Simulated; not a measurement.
Entries from a set of simulations; values are calculated unless marked as measured.

```json
{"subject": "3-layer Cl-GeGe-Cl chair (AA) in a perpendicular field", "lattice_ang": [[4.1462, 0.0, -0.0], [-2.0731, 3.5907, 0.0], [0.0, 0.0, 38.7422]], "atoms": [["Cl", 0.6667, 0.3333, 0.2323], ["Ge", 0.6667, 0.3333, 0.2885], ["Ge", 0.3333, 0.6667, 0.3064], ["Cl", 0.3333, 0.6667, 0.3626], ["Cl", 0.6667, 0.3333, 0.4349], ["Ge", 0.6667, 0.3333, 0.4911], ["Ge", 0.3333, 0.6667, 0.5089], ["Cl", 0.3333, 0.6667, 0.5651], ["Cl", 0.6667, 0.3333, 0.6374], ["Ge", 0.6667, 0.3333, 0.6936], ["Ge", 0.3333, 0.6667, 0.7115], ["Cl", 0.3333, 0.6667, 0.7677]], "method": "plane-wave DFT, PBE-D3(BJ), built-in PAW (and 2 further levels or steps)", "program": "unnamed code", "settings_of_one_run": "cutoff 420 eV, 12×12×1 k-mesh, smearing width 0.02585 eV, 3 layers, stack 3-layer Cl-GeGe-Cl chair (AA), PAW set soft 2", "cost": "11 runs, 32 min in all on 4 threads of Arm Neoverse V1, shared host (the runs of this entry)", "notes": "The program’s warnings: xc potential rough in thin density. Semilocal functionals give gaps that are too small, and excitons are not included. The field series itself is without spin-orbit coupling.", "results": {"gap_without_field": "0.139 eV", "ionisation_energy_upper_face": "6.16 eV", "electron_affinity_upper_face": "6.02 eV", "equivalent_conductor_thickness_atoms_held": "20.2 Å"}}
```

[Logs are printed without paths, hosts, clocks, repeated set-up lines and the standing remarks that a program may print on its own settings, such as how far it seeks lower states.]

[Hosts, paths, dates, database ids (printed as entryN), source tags and the programs' standing remarks are cut or masked in the printed files.]

[Maps of the electrostatic potential energy from the program leave out the sawtooth potential of an applied field or a dipole correction, so their vacuum need not be flat; planar profiles and work functions include it.]
